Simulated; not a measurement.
Computed results, one entry a study.

```
Ta2NF2 monolayer: the cell at rest
1.0
     3.30264    0.00000    0.00000
    -1.65132    2.86017    0.00000
     0.00000    0.00000   33.20000
N Ta F
1 2 2
Direct
  0.00000 0.00000 0.30120
  0.33333 0.66667 0.33106
  0.66667 0.33333 0.27135
  0.66667 0.33333 0.37120
  0.33333 0.66667 0.23121
# method: DFT PBE, scalar-relativistic, plane waves, PAW
# program: unnamed code
# settings of one run: cutoff 420 eV, 12×12×1 k-mesh, Methfessel-Paxton occupations, smearing width 0.15 eV
# cost: 4 runs, 49 s in all on 8 threads of Arm Neoverse V2, shared host (the runs of this entry)
# notes: This run has no spin polarisation although its electron count is odd. Values taken over the cell’s volume include its vacuum. Spin-orbit coupling is left out, which can matter for the heavy elements here. The starting cell was built on a prototype and not taken from a measurement.
# space group after relaxation (within 0.01 Å): P-3m1
# lattice constant a: 3.303 Å
# lattice constant b: 3.303 Å
# area per atom: 1.89 Å²
```

[Logs are printed without paths, hosts, clocks, repeated set-up lines and the standing remarks that a program may print on its own settings, such as how far it seeks lower states.]

[Hosts, paths, dates, database ids (printed as entryN), source tags and the programs' standing remarks are cut or masked in the printed files.]
